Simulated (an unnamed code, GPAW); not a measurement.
# butane-1,4-diamine between two Pd chains: current against bias, fitted and tested on a withheld row

System: butane-1,4-diamine between two Pd chains, 16 Pd, 2 N, 12 H and 4 C in the cell. Cell as run: a = 9.248, b = 9.000, c = 47.328 Å, angles 90.0, 90.0, 90.0°, 34 atoms.

Method: unnamed-code plane waves; relaxation of the junction with the lead ends held; PAW set soft_1; GPAW LCAO, PAW setups; Landauer transmission from Green's functions with principal layers (ASE), zero bias (GPAW 26.7.0). Settings shared by all rows: DZP basis, PBE, grid spacing 0.18 Å, smearing width 0.1 eV, energies (-2, 2, 0.025) eV, broadening 0.0001 eV, 1×1×2 SCF mesh, 9 k-points along the leads, period 12.5 Å, temperature 300 K. The run had no spin polarisation, so a magnetic state, which chains and small molecules with open shells often have, wasn't tested. Semilocal functionals put molecular levels too near the Fermi level, so such conductances usually come out too high, and chain electrodes have a sharper density of states than real ones. The currents use the zero-bias T(E) throughout, which holds only while the bias is small against the distance to the nearest feature.

Current through one cell, from the zero-bias transmission. not self-consistent under bias; the bias window is split evenly.

Computed values, one withheld:

```csv
bias (V),current (μA)
0.1,0.0548
0.2,0.1115
0.5,0.2910
1,0.6274
1.5,?
2,1.0299
```

Q: Choose a law, fit it, and give the withheld current (bias = 1.5 V).

**Law.** With a transmission fixed at zero bias and a window split evenly, the current is odd in the bias: the first term is the conductance and the next ones follow the change of the transmission across the window. In symbols, I = c1 V + c3 V³ + c5 V⁵, with current in μA.

**Fit.** Least squares on 5 rows gives c1 = 0.55806, c3 = 0.096195 and c5 = -0.026743.

| bias (V) | computed | fit | computed − fit |
| --- | --- | --- | --- |
| 0.1 | 0.0548 | 0.05590 | -0.00110 |
| 0.2 | 0.1115 | 0.11237 | -0.00087 |
| 0.5 | 0.2910 | 0.29022 | 0.00078 |
| 1 | 0.6274 | 0.62751 | -0.00011 |
| 2 | 1.0299 | 1.02990 | 0.00000 |

In this fit the linear term is a conductance of 0.0072 G₀ (G₀ = 77.48 μS).

**Prediction.** At bias = 1.5 V the law predicts 0.95867 μA. The computed value is 0.9103 μA, 0.04837 below the prediction (5.0 % of it). The row lies between fitted rows, so this is an interpolation. The miss is 67 times the rms residual of the fit, 0.00072.

So the prediction fails: the law follows the fitted rows but not this one.

The run (GPAW, transmission, PBE, LCAO, H6Pd8C2N, 34 atoms, k-mesh 1×1×2, basis dzp, transverse mesh 1×1) took 15 min on 1 thread of Arm Neoverse V1, shared host.

[Logs are printed without paths, hosts, clocks, repeated set-up lines and the standing remarks that a program may print on its own settings, such as how far it seeks lower states.]

[Hosts, paths, dates, database ids (printed as entryN), source tags and the programs' standing remarks are cut or masked in the printed files.]
